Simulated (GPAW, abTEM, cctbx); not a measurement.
# ZnF2: the scripts behind a bonding study

Short scripts, each with its output. The structure was built from the rutile structure type, with a starting volume within about 10 % of a database entry's, and then relaxed; it need not be the stable form.

## 1. Relax the structure

```text
cell
1.0
     0.000000000    0.000000000    3.241347078
     4.911131936    0.000000000    0.000000000
     0.000000000    4.911131936    0.000000000
Zn F
2 4
Direct
0.000000000 0.000000000 0.000000000
0.500000000 0.500000000 0.500000000
0.000000000 0.304000000 0.304000000
0.000000000 0.696000000 0.696000000
0.500000000 0.196000000 0.804000000
0.500000000 0.804000000 0.196000000
```

```python
from ase.constraints import FixSymmetry
from ase.filters import FrechetCellFilter
from ase.io import read, write
from ase.optimize import BFGS
from ase.parallel import parprint
from gpaw import GPAW, PW, FermiDirac

atoms = read("start.vasp")
atoms.set_constraint(FixSymmetry(atoms))
atoms.calc = GPAW(mode=PW(900), xc="PBE", kpts={"size": (5, 3, 3), "gamma": True},
                 occupations=FermiDirac(0.05), maxiter=120, symmetry={"tolerance": 1e-5}, txt="relax.txt")
BFGS(FrechetCellFilter(atoms), maxstep=0.15).run(fmax=0.03, steps=40)
parprint("cell  %.4f %.4f %.4f  %.2f %.2f %.2f" % tuple(atoms.cell.cellpar()))
parprint("volume %.3f A^3, largest force %.3f eV/A, largest stress %.2f GPa" % (atoms.get_volume(), abs(atoms.get_forces()).max(), 160.218 * abs(atoms.get_stress()).max()))
atoms.set_constraint()
write("relaxed.vasp", atoms, direct=True)
```

```console
$ OMP_NUM_THREADS=1 mpirun -n 4 gpaw python run.py > gpaw.log
```

```text
      Step        Energy          fmax
BFGS:    0      -23.402414        0.674233
BFGS:    1      -23.415864        0.639754
BFGS:    2      -23.488560        0.190561
BFGS:    3      -23.491443        0.162846
BFGS:    4      -23.497636        0.068450
BFGS:    5      -23.495153        0.036004
BFGS:    6      -23.493968        0.028167
cell  3.1498 4.7836 4.7836  90.00 90.00 90.00
volume 72.078 A^3, largest force 0.004 eV/A, largest stress 0.38 GPa
```

Time: 61 s on 4 cores of Intel(R) Xeon(R) 6975P-C (Granite Rapids) (shared host), peak memory 1 GiB.

## 2. Build the all-electron density and subtract free atoms

```text
cell
1.0
     0.000000000    0.000000000    3.149815750
     4.783629000    0.000000000    0.000000000
     0.000000000    4.783629000    0.000000000
Zn F
2 4
Direct
0.000000000 0.000000000 0.000000000
0.500000000 0.500000000 0.500000000
0.000000000 0.303656810 0.303656810
0.000000000 0.696343190 0.696343190
0.500000000 0.196343190 0.803656810
0.500000000 0.803656810 0.196343190
```

```python
import numpy as np
from ase.io import read
from ase.units import Bohr
from gpaw import GPAW, PW, FermiDirac
from gpaw.calculator import GPAW as OldGPAW
from gpaw.mpi import serial_comm, world
from scipy.special import erfc
from scipy.spatial import cKDTree

atoms = read("cell.vasp")
atoms.calc = GPAW(mode=PW(550), xc="PBE", kpts={"size": (6, 4, 4), "gamma": True},
                 occupations=FermiDirac(0.05), maxiter=120, symmetry={"tolerance": 1e-5}, txt="scf.txt")
atoms.get_potential_energy()
rho = atoms.calc.get_all_electron_density(gridrefinement=2)
moments = atoms.get_magnetic_moments() if atoms.calc.get_number_of_spins() == 2 else np.zeros(len(atoms))
total = atoms.get_magnetic_moment() if moments.any() else 0.0
if world.rank == 0:
    free = OldGPAW(mode=PW(550), xc="PBE", txt=None, communicator=serial_comm)
    neutral = atoms.copy()
    neutral.set_initial_magnetic_moments(None)
    free.initialize(neutral)
    free.set_positions(neutral)
    drho = rho - free.get_all_electron_density(gridrefinement=2)
    # GPAW starts from confined atoms: exchange their smooth part for that of the datasets' free atoms
    h = np.stack(np.meshgrid(*[np.fft.fftfreq(n, 1 / n) for n in drho.shape], indexing="ij"), -1)
    gabs = np.linalg.norm(h @ atoms.cell.reciprocal(), axis=-1)
    tails = np.fft.fftn(free.get_pseudo_density(gridrefinement=2))
    g, form, v0 = np.linspace(0, gabs.max(), 1500), {}, 0
    for e in set(atoms.symbols):
        idx = atoms.symbols.search(e)
        d = free.setups[idx[0]].data
        r, w = d.rgd.r_g * Bohr, d.rgd.r_g**2 * d.rgd.dr_g
        j0 = np.sinc(2 * g[:, None] * r)
        smooth = sum(f * p**2 for f, p in zip(d.f_j, d.phit_jg)) + np.sqrt(4 * np.pi) * d.nct_g
        full = sum(f * p**2 for f, p in zip(d.f_j, d.phi_jg)) + np.sqrt(4 * np.pi) * d.nc_g
        phase = sum(np.exp(-2j * np.pi * h @ s) for s in atoms.get_scaled_positions()[idx])
        tails -= np.interp(gabs, g, j0 @ (smooth * w)) * phase * drho.size / atoms.get_volume()
        form[e] = j0 @ (full * w)
        v0 += 2 * np.pi / 3 * 14.3996 * (full * w * r**2).sum() * len(idx)  # V A^3
    tails *= 0.5 * erfc((gabs - 1.8) / 0.25)  # the tails differ at long wavelengths alone
    drho += np.fft.ifftn(tails).real  # crystal minus superposed spherical free atoms
    np.save("drho.npy", drho)
    dv = atoms.get_volume() / drho.size
    print("grid", drho.shape, " electrons %.3f" % (rho.sum() * dv), " moved by bonding %.3f e" % (abs(drho).sum() * dv / 2))
    pts = np.indices(drho.shape).reshape(3, -1).T / drho.shape @ atoms.cell
    shifts = (np.indices((3, 3, 3)).reshape(3, -1).T - 1) @ atoms.cell
    images = (atoms.positions[None] + shifts[:, None]).reshape(-1, 3)
    dist, idx = cKDTree(images).query(pts, k=4)
    out = drho.ravel()[dist[:, 0] > 0.5]
    print("deformation density beyond 0.5 A of the nuclei: max %.3f, min %.3f e/A^3" % (out.max(), out.min()))
    tie = dist < dist[:, :1] + 1e-4
    q = -np.bincount((idx % len(atoms))[tie], (drho.ravel()[:, None] / tie.sum(1, keepdims=True) * tie)[tie], len(atoms)) * dv
    print("atom        x       y       z   Voronoi charge  moment")
    for a, s, c, m in zip(atoms, atoms.get_scaled_positions(), q, moments):
        print("%-2s%-3d %7.4f %7.4f %7.4f %10.3f %10.2f" % (a.symbol, a.index + 1, *s, c, m))
    np.savez("free.npz", g=g, **form)
    print("mean inner potential of superposed free atoms %.3f V" % (v0 / atoms.get_volume()))
    print("total magnetic moment %.3f muB" % total)
```

```console
$ OMP_NUM_THREADS=1 mpirun -n 4 gpaw python run.py > gpaw.log
```

```text
grid (36, 54, 54)  electrons 96.000  moved by bonding 1.356 e
deformation density beyond 0.5 A of the nuclei: max 0.171, min -0.100 e/A^3
atom        x       y       z   Voronoi charge  moment
Zn1    0.0000  0.0000  0.0000      0.414       0.00
Zn2    0.5000  0.5000  0.5000      0.414       0.00
F 3    0.0000  0.3037  0.3037     -0.207       0.00
F 4    0.0000  0.6963  0.6963     -0.207       0.00
F 5    0.5000  0.1963  0.8037     -0.207       0.00
F 6    0.5000  0.8037  0.1963     -0.207       0.00
mean inner potential of superposed free atoms 12.766 V
total magnetic moment 0.000 muB
```

Time: 12 s.

## 3. Fourier-transform the difference

```python
from cctbx import adptbx, crystal, miller, xray
from cctbx.eltbx import tiny_pse
import numpy as np

cs = crystal.symmetry(unit_cell=(4.7836, 4.7836, 3.1498, 90, 90, 90), space_group_symbol='Hall: -P 4n 2n')  # P4_2/mnm
atoms = [  # label, site, U (iso, or U11 U22 U33 U12 U13 U23 in A^2), occupancy
    ("Zn1", (0, 0, 0), 0.0000, 1),
    ("F1", (0.30366, 0.30366, 0), 0.0000, 1),
]
xs = xray.structure(crystal_symmetry=cs)
for label, site, u, occ in atoms:
    u = adptbx.u_cif_as_u_star(cs.unit_cell(), u) if isinstance(u, tuple) else u
    xs.add_scatterer(xray.scatterer(label, site=site, u=u, occupancy=occ))
xs.scattering_type_registry(table="wk1995")
drho = np.load("drho.npy")
T = np.array([[0, 1, 0], [0, 0, 1], [1, 0, 0]])  # conventional axes in terms of the primitive ones
dF = np.fft.ifftn(drho) * 72.07757  # electrons a conventional cell, indexed by primitive hkl
ms = miller.build_set(cs, anomalous_flag=False, d_min=0.9).sort("resolution")
iam = ms.structure_factors_from_scatterers(xs, algorithm="direct").f_calc()
p1 = xs.expand_to_p1()
z = np.array([tiny_pse.table(sc.scattering_type).atomic_number() for sc in p1.scatterers()])
x = np.array(p1.sites_frac())
free = np.load("free.npz")
print("static structure factors of the conventional cell: F in electrons, V (Mott-Bethe) in volts")
print("   h  k  l      d  |F| table  |F| free   |F| DFT   change   |V| free  |V| DFT  change %")
for h, d, table in list(zip(ms.indices(), ms.d_spacings().data(), iam.data()))[:16]:
    df = dF[tuple(np.rint(np.linalg.solve(T, h)).astype(int))]
    phase = np.exp(2j * np.pi * x @ h)
    f = sum(np.interp(1 / d, free["g"], free[sc.scattering_type]) * p for sc, p in zip(p1.scatterers(), phase))
    fz = (z * phase).sum()
    c = 14.3996 * d * d / (np.pi * cs.unit_cell().volume())
    v0, v1 = abs(fz - f) * c, abs(fz - f - df) * c
    print("%4d%3d%3d %7.4f %9.3f %9.3f %9.3f %8.3f %9.3f %8.3f %8s" % (h + (d, abs(table), abs(f), abs(f + df), abs(f + df) - abs(f), v0, v1, "%.1f" % (100 * (v1 / v0 - 1)) if v0 > 0.02 else "-")))
```

```console
$ python run.py
```

```text
static structure factors of the conventional cell: F in electrons, V (Mott-Bethe) in volts
   h  k  l      d  |F| table  |F| free   |F| DFT   change   |V| free  |V| DFT  change %
   1  1  0  3.3825    55.718    55.690    55.433   -0.256     6.002    6.189      3.1
   1  0  1  2.6307    40.175    40.115    39.706   -0.410     3.510    3.690      5.1
   2  0  0  2.3918    27.433    27.399    26.809   -0.589     1.630    1.844     13.1
   1  1  1  2.3051    22.852    22.696    23.398    0.702     3.164    2.927     -7.5
   2  1  0  2.1393    14.438    14.341    14.757    0.417     2.000    1.878     -6.1
   2  1  1  1.7697    48.179    47.867    48.157    0.290     4.269    4.211     -1.4
   2  2  0  1.6913    54.258    53.916    54.255    0.339     5.102    5.041     -1.2
   0  0  2  1.5749    59.440    59.097    59.479    0.383     5.821    5.760     -1.0
   3  1  0  1.5127    34.186    33.957    34.085    0.127     2.321    2.302     -0.8
   2  2  1  1.4900     7.087     7.063     7.123    0.060     0.984    0.976     -0.9
   1  1  2  1.4277    39.942    39.717    39.896    0.180     3.140    3.117     -0.7
   3  0  1  1.4226    52.650    52.393    52.630    0.236     4.906    4.876     -0.6
   3  1  1  1.3636     8.299     8.284     8.295    0.011     1.152    1.151     -0.1
   3  2  0  1.3267     5.328     5.322     5.300   -0.022     0.739    0.742      0.3
   2  0  2  1.3154    23.639    23.477    23.595    0.118     0.924    0.911     -1.4
   2  1  2  1.2683     9.008     9.006     8.948   -0.058     1.248    1.254      0.5
```

Time: 0.83 s on 1 core of Intel(R) Xeon(R) 6975P-C (Granite Rapids) (shared host), peak memory 0.07 GiB.

## 4. Propagate a plane wave with and without the bonding term

```python
import abtem
import numpy as np
from ase.build import make_supercell
from ase.io import read

abtem.config.set({"dask.lazy": False, "fft": "fftw", "diagnostics.progress_bar": False})
M = [[1, 0, 0], [0, 1, -1], [0, 1, 1]]  # rows: x, y and beam direction in the primitive cell's axes
unit = make_supercell(read("cell.vasp"), M)
unit.set_cell(list(unit.cell.lengths()) + [90, 90, 90], scale_atoms=True)
unit.positions[:, 2] += 0.5638  # keeps atomic planes off the slice boundaries
unit.wrap()
slab = unit * (2, 2, 91)
print(slab.get_chemical_formula(), "| box %.2f x %.2f x %.2f A" % tuple(slab.cell.lengths()))

# change of the potential by bonding, from the DFT deformation density (Poisson's equation term by term)
drho = np.load("drho.npy")
prim = read("cell.vasp")
h = np.stack(np.meshgrid(*[np.fft.fftfreq(n, 1 / n) for n in drho.shape], indexing="ij"), -1).reshape(-1, 3).astype(int)
g2 = ((h @ prim.cell.reciprocal()) ** 2).sum(1)
keep = (g2 > 0) & (g2 < 2.5**2)
shape = (90, 194, 42)
vg = np.zeros(shape, complex)
hm = h[keep] @ np.array(M).T
move = np.exp(-2j * np.pi * hm[:, 2] * (0.5638 / unit.cell[2, 2] - 0.5 / shape[2]))  # the same shift, sampled at mid-points
vg[tuple(hm.T % np.array(shape)[:, None])] = -14.3996 / np.pi * (np.fft.fftn(drho).ravel() / drho.size)[keep] / g2[keep] * move
dV = np.fft.ifftn(vg).real * vg.size
dV = dV.reshape(90, 194, 6, 7).mean(3) * unit.cell[2, 2] / 6  # V A, projected in each slice
dV = np.tile(dV.transpose(2, 0, 1), (91, 2, 2))


def build(atoms):
    p = abtem.Potential(atoms, gpts=(180, 388), slice_thickness=[slab.cell[2, 2] / 546] * 546,
                        parametrization="lobato", projection="infinite", exit_planes=42).build()
    p.array[:] += BONDING * dV
    return p


sigmas = {'Zn': 0.064, 'F': 0.076}  # r.m.s. displacement along each axis, A
u = np.array([sigmas[s] for s in slab.symbols])[:, None]
rng = np.random.default_rng(498)


def potentials():
    for _ in range(3):  # frozen phonons, one configuration at a time
        atoms = slab.copy()
        atoms.positions += u * rng.standard_normal((len(atoms), 3))
        atoms.wrap()
        yield build(atoms)


for label, BONDING in (("IAM", 0.0), ("DFT", 1.0)):
    print("=====", label)
    rng = np.random.default_rng(498)  # the same displacements for both
    potential = build(slab)
    print("grid", potential.gpts, "slices", potential.num_slices)
    thickness = potential.exit_thicknesses
    wave = abtem.PlaneWave(energy=200000)
    dp = np.mean([wave.multislice(p).diffraction_patterns(max_angle="valid").array for p in potentials()], axis=0)
    hkl = [(0, 0, 0), (1, -1, 0), (0, 0, 1), (1, -1, 1), (2, -2, 0), (0, 0, 2), (2, -2, 1)]
    nx, ny = dp.shape[-2:]
    print("intensity of each beam, fraction of the incident wave")
    print("  t (A)" + "".join("%9s" % " ".join(map(str, h)) for h in hkl) + "  diffuse    total")
    grid = np.zeros((nx, ny), bool)
    grid[nx // 2 % 2::2, ny // 2 % 2::2] = True
    for t, a in list(zip(thickness, dp))[1:]:
        idx = [np.rint(np.array(M) @ np.linalg.solve([[0, 1, 0], [0, 0, 1], [1, 0, 0]], h)).astype(int) for h in hkl]
        print("%7.1f" % t + "".join("%9.5f" % a[nx // 2 + i[0] * 2, ny // 2 + i[1] * 2] for i in idx) + "%9.4f%9.4f" % (a[~grid].sum(), a.sum()))
```

```console
$ python run.py
```

```text
F2912Zn1456 | box 6.30 x 13.53 x 615.62 A
===== IAM
grid (180, 388) slices 546
intensity of each beam, fraction of the incident wave
  t (A)    0 0 0   1 -1 0    0 0 1   1 -1 1   2 -2 0    0 0 2   2 -2 1  diffuse    total
   47.4  0.64956  0.03550  0.01249  0.00593  0.02078  0.02269  0.00373   0.0225   0.9990
   94.7  0.33963  0.07273  0.10856  0.00486  0.01921  0.01395  0.01128   0.0674   0.9966
  142.1  0.25319  0.06982  0.15346  0.01547  0.01322  0.01171  0.00152   0.0979   0.9949
  189.4  0.08053  0.15063  0.09512  0.03016  0.01615  0.01385  0.00217   0.1290   0.9930
  236.8  0.00358  0.18848  0.09512  0.03613  0.00195  0.00320  0.00154   0.1600   0.9914
  284.1  0.01931  0.10109  0.05658  0.08412  0.00325  0.00146  0.00594   0.1817   0.9899
  331.5  0.01247  0.05168  0.03771  0.11130  0.00076  0.00203  0.00286   0.2115   0.9882
  378.8  0.01087  0.05892  0.10627  0.06340  0.00086  0.00150  0.00298   0.2370   0.9867
  426.2  0.04805  0.06912  0.12735  0.03308  0.00384  0.00370  0.00085   0.2532   0.9855
  473.6  0.14463  0.04799  0.12495  0.01838  0.00662  0.00789  0.00105   0.2660   0.9846
  520.9  0.22823  0.04763  0.11281  0.00509  0.00268  0.00756  0.00096   0.2729   0.9839
  568.3  0.29759  0.05781  0.04584  0.00857  0.00163  0.00586  0.00580   0.2806   0.9832
  615.6  0.40693  0.04535  0.00371  0.01022  0.00163  0.00523  0.00138   0.2887   0.9825
===== DFT
grid (180, 388) slices 546
intensity of each beam, fraction of the incident wave
  t (A)    0 0 0   1 -1 0    0 0 1   1 -1 1   2 -2 0    0 0 2   2 -2 1  diffuse    total
   47.4  0.65138  0.03772  0.01153  0.00524  0.02080  0.02241  0.00342   0.0224   0.9990
   94.7  0.33450  0.07996  0.10039  0.00539  0.02019  0.01380  0.01027   0.0677   0.9966
  142.1  0.25315  0.07990  0.14138  0.01763  0.01142  0.00967  0.00178   0.0991   0.9948
  189.4  0.08696  0.16141  0.07701  0.03278  0.01464  0.01219  0.00286   0.1303   0.9929
  236.8  0.01311  0.20522  0.06959  0.03679  0.00244  0.00257  0.00172   0.1623   0.9912
  284.1  0.04999  0.11222  0.04484  0.07615  0.00464  0.00195  0.00486   0.1836   0.9898
  331.5  0.05109  0.05071  0.04124  0.10084  0.00094  0.00285  0.00291   0.2113   0.9882
  378.8  0.04794  0.04650  0.12212  0.05434  0.00071  0.00177  0.00328   0.2345   0.9868
  426.2  0.09702  0.04611  0.14755  0.02653  0.00250  0.00314  0.00059   0.2481   0.9858
  473.6  0.19312  0.02742  0.12693  0.01986  0.00500  0.00764  0.00052   0.2581   0.9850
  520.9  0.24906  0.03744  0.10565  0.01166  0.00108  0.00690  0.00132   0.2650   0.9844
  568.3  0.26985  0.06602  0.04365  0.01784  0.00043  0.00361  0.00555   0.2728   0.9837
  615.6  0.32547  0.06845  0.00417  0.02171  0.00052  0.00420  0.00143   0.2825   0.9829
```

Time: 37 s.

[Outputs are excerpts: Python notices, other lines and further rows are left out; steps that failed or that the build refused (PBEsol, TPSS) are not shown.]

[Logs are printed without paths, hosts, clocks, repeated set-up lines and the standing remarks that a program may print on its own settings, such as how far it seeks lower states.]
